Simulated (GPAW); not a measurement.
# Screening of a field by alpha-Al2Se3 ferroelectric layer monolayer, part 3 of 3

How does alpha-Al2Se3 ferroelectric layer monolayer screen a perpendicular field?

GPAW 26.7.0; GPAW, PAW setups; layer in a repeated cell with vacuum, relaxation of atoms and in-plane cell (the session's first sound run).

So far. Step 8 (In a field): The dipole is now -0.0656 e Å, against -0.12 in the run without a field.

### 9. In a field

Level of this step: GPAW, PAW setups; slab in vacuum (GPAW).

The input, run.py:

```python
import json
import numpy as np
from ase import Atoms
from gpaw import GPAW, PW
from gpaw.external import ConstantElectricField

slab = Atoms(
    ['Se', 'Al', 'Se', 'Al', 'Se'],
    positions=[
        [0.00000, -0.00000, 7.00000],
        [-0.00000, 2.18803, 8.13295],
        [-0.00000, 2.18803, 10.46756],
        [1.89489, 1.09402, 12.04588],
        [0.00000, 0.00000, 13.27187]],
    cell=[[3.78978, 0.0, 0.0], [-1.89489, 3.28205, 0.0], [0.0, 0.0, 20.2719]],
    pbc=[True, True, False])

slab.calc = GPAW(mode=PW(400), xc='PBE', kpts={'size': (9, 9, 1), 'gamma': True},
                 occupations={'name': 'fermi-dirac', 'width': 0.05}, nbands='200%',
                 convergence={'density': 1e-05}, maxiter=200,
                 poissonsolver={'dipolelayer': 'xy'},
                 external=ConstantElectricField(0.2, [0, 0, 1]),
                 symmetry={'tolerance': 1e-3}, txt='slab.txt')
result = {}
energy = slab.get_potential_energy()
fermi = slab.calc.get_fermi_level()
v = slab.calc.get_electrostatic_potential().mean((0, 1)) - fermi
n = slab.calc.get_pseudo_density().mean((0, 1))
L = slab.cell[2, 2]
z = np.arange(len(v)) * L / len(v)
low, high = slab.positions[:, 2].min(), slab.positions[:, 2].max()
below, above = np.interp([low - 4.8, high + 4.8], z, v)
slopes = [np.interp(x, z, np.gradient(v, z)) for x in (low - 4.8, high + 4.8)]
eps = np.array([[slab.calc.get_eigenvalues(k, s) for k in range(len(slab.calc.get_ibz_k_points()))]
                for s in range(slab.calc.get_number_of_spins())]) - fermi
top, bottom = eps[eps < 0].max(), eps[eps > 0].min()
dipole = slab.get_dipole_moment()[2]
print(f'energy {energy:.4f} eV, Fermi level {fermi:.4f} eV, dipole {dipole:.5f} e A')
print(f'potential 4.8 A off the faces, from the Fermi level: lower {below:.4f} eV, upper {above:.4f} eV')
print(f'slope of the potential there: lower {slopes[0]:.5f}, upper {slopes[1]:.5f} eV/A')
print(f'nearest levels on the mesh: {top:.4f} and {bottom:.4f} eV')
print('magnetic moment', round(slab.get_magnetic_moment(), 3))
result.update(energy=energy, fermi=fermi, dipole=dipole, below=below, above=above, slopes=slopes, edges=[top, bottom],
              z=z.tolist(), v=v.tolist(), n=n.tolist(), positions=slab.positions.tolist(),
              forces=slab.get_forces(apply_constraint=False).tolist(), moments=slab.get_magnetic_moments().tolist())
json.dump(result, open('result.json', 'w'))
```

Launch:

```console
$ OMP_NUM_THREADS=1 OPENBLAS_NUM_THREADS=1 python run.py
```

The log of the run:

```text
energy -21.9930 eV, Fermi level -0.0218 eV, dipole -0.01056 e A
potential 4.8 A off the faces, from the Fermi level: lower 4.6799 eV, upper 4.8335 eV
slope of the potential there: lower -0.00017, upper 0.00008 eV/A
nearest levels on the mesh: -0.8122 and 0.7936 eV
magnetic moment 0.0
```

The job ended after 56 s (1 thread of Intel Xeon Platinum 8488C (Sapphire Rapids), shared host; peak memory 0.3 GiB).

The electrostatic potential energy of an electron (without an applied field's), less the Fermi level, planar mean oscillates, so the rows of the table below give means over windows of 0.5 Å about each position, cut where the curve ends. Its maxima inside the range that stand out by 2 % of the span (Å: eV): 7.71: -8.60, 9.40: 1.67, 11.30: -3.20, 12.56: -6.65. Its minima: 7.07: -16.5, 8.02: -9.53, 10.45: -14.6, 12.04: -8.64, 13.20: -15.4.

The electrostatic potential energy of an electron (without an applied field's), less the Fermi level, planar mean by z; means over each step:

z (Å), electrostatic potential energy of an electron (without an applied field's), less the Fermi level, planar mean (eV) and a bar from the least value:
```
      0.0        4.7 ##############################
      0.5        4.7 ##############################
      1.0        4.7 ##############################
      1.5        4.7 ##############################
      2.0        4.7 ##############################
      2.5        4.7 ##############################
      3.0        4.7 ##############################
      3.5        4.7 ##############################
      4.0        4.7 ##############################
      4.5        4.6 ##############################
      5.0        4.5 ##############################
      5.5        4.1 #############################
      6.0        2.1 ##########################
      6.5       -5.0 ###############
      7.0      -15.0 
      7.5      -10.3 #######
      8.0       -9.2 #########
      8.5       -5.7 ##############
      9.0        0.0 #######################
      9.5        1.1 ########################
     10.0       -5.1 ###############
     10.5      -13.1 ###
     11.0       -5.8 ##############
     11.5       -4.4 ################
     12.0       -8.1 ###########
     12.5       -7.2 ############
     13.0      -12.0 #####
     13.5      -11.0 ######
     14.0       -0.3 ######################
     14.5        3.7 ############################
     15.0        4.6 ##############################
     15.5        4.8 ##############################
     16.0        4.8 ##############################
     16.5        4.8 ##############################
     17.0        4.8 ##############################
     17.5        4.8 ##############################
     18.0        4.8 ##############################
     18.5        4.8 ##############################
     19.0        4.8 ##############################
     19.5        4.8 ##############################
     20.0        4.8 ##############################
```

The dipole is now -0.0106 e Å, against -0.12 in the run without a field.

### 10. Field on

Edit run.py of step 9 so:

```diff
@@ -21,3 +21,3 @@
                  poissonsolver={'dipolelayer': 'xy'},
-                 external=ConstantElectricField(0.2, [0, 0, 1]),
+                 external=ConstantElectricField(0.3, [0, 0, 1]),
                  symmetry={'tolerance': 1e-3}, txt='slab.txt')
```

The log of the run:

```text
energy -21.9947 eV, Fermi level -0.0248 eV, dipole 0.04462 e A
potential 4.8 A off the faces, from the Fermi level: lower 5.0854 eV, upper 4.4362 eV
slope of the potential there: lower -0.00022, upper 0.00006 eV/A
nearest levels on the mesh: -0.7931 and 0.7653 eV
magnetic moment 0.0
```

The job ended after 56 s (1 thread; peak memory 0.3 GiB).

The dipole is now 0.0446 e Å, against -0.12 in the run without a field.

### 11. The series

The members are put on one axis.

This step: induced dipole against applied field (GPAW 26.7.0).

The dipole along the normal by field:

```csv
field (V/Å),dipole along the normal (e·Å)
-0.200,-0.231
-0.100,-0.176
-0.050,-0.148
0.000,-0.120
0.050,-0.0932
0.100,-0.0656
0.200,-0.0106
0.300,0.0446
```

### 12. A changed run

One more run, with changed settings.

This step: GPAW, PAW setups; slab in vacuum (GPAW 26.7.0).

Edit run.py of step 10 so:

```diff
@@ -4,3 +4,2 @@
 from gpaw import GPAW, PW
-from gpaw.external import ConstantElectricField
 
@@ -17,7 +16,6 @@
 
-slab.calc = GPAW(mode=PW(400), xc='PBE', kpts={'size': (9, 9, 1), 'gamma': True},
+slab.calc = GPAW(mode=PW(400), xc='PBE', kpts={'size': (1, 1, 1), 'gamma': True},
                  occupations={'name': 'fermi-dirac', 'width': 0.05}, nbands='200%',
-                 convergence={'density': 1e-05}, maxiter=200,
+                 convergence={'density': 1e-05}, maxiter=75,
                  poissonsolver={'dipolelayer': 'xy'},
-                 external=ConstantElectricField(0.3, [0, 0, 1]),
                  symmetry={'tolerance': 1e-3}, txt='slab.txt')
```

The log of the run:

```text
energy -3.6166 eV, Fermi level 0.1638 eV, dipole -0.07222 e A
potential 4.8 A off the faces, from the Fermi level: lower 4.3436 eV, upper 5.3976 eV
slope of the potential there: lower -0.00034, upper 0.00028 eV/A
nearest levels on the mesh: -1.0470 and 1.0127 eV
magnetic moment 0.0
```

Elapsed: 6.9 s, on 1 thread; peak memory 0.17 GiB.

The run finished. A setting was moved off its sound value on purpose, so it serves as a test and not as the result.

The fault put into the input: one k-point (kpts = [1, 1]).

The two runs compared:

```
                     quantity   this run  sound run  difference
dipole along the normal (e·Å)  -0.072218   -0.12045      0.0482
     upper work function (eV)     5.3976     5.6323      -0.235
     lower work function (eV)     4.3436     3.8766       0.467
 upper ionisation energy (eV)     6.4446     6.4811     -0.0365
```

One result that differs is the dipole along the normal, -0.0722 e·Å against -0.120 e·Å.

### 13. What came out

```yaml
work_function_upper_and_lower_face_fermi_level_placed_in_the_gap_by_the_smearing: 5.632 and 3.877 eV
ionisation_energy_from_the_upper_face_highest_filled_level_on_the_mesh: 6.48 eV
electron_affinity_from_the_upper_face_lowest_empty_kohn_sham_level_on_the_mesh: 4.79 eV
dipole_along_the_normal: -0.120 e Å
induced_dipole_per_field: 0.550 e Å per V/Å
out_of_plane_polarisability_per_area_alpha_eps_0_a: 8.01 Å
```

**Reading.** The field induces 0.550 e Å per V/Å, a polarisable thickness α/(ε0 A) of 8.01 Å beside 6.27 Å between the outermost nuclei. A perfect conductor would give the distance between its two image planes; a dielectric of thickness t gives t(1 - 1/ε). The two faces differ by 1.8 eV, the step that the slab's dipole makes (e p/(ε0 A) gives 1.8 eV), so the dipole layer is needed. The levels nearest the Fermi level on the mesh lie 1.69 eV apart, so the slab is gapped there: the smearing puts the Fermi level inside the gap, and from either face the ionisation energy is the work function plus 0.85 eV. Both are Kohn-Sham levels on the mesh, and semilocal gaps are too small, so the affinity tends to come out too large and the ionisation energy too small. The induced dipole is linear in the field over this range. The relaxation of atoms and cell ran in a fully periodic cell without the dipole layer, so the atoms of this polar layer felt a small spurious field. The layer's cell and atoms come from the relaxation; spin-orbit coupling and temperature are left out.

[Logs are printed without paths, hosts, clocks, repeated set-up lines and the standing remarks that a program may print on its own settings, such as how far it seeks lower states.]

[Hosts, paths, dates, database ids (printed as entryN), source tags and the programs' standing remarks are cut or masked in the printed files.]
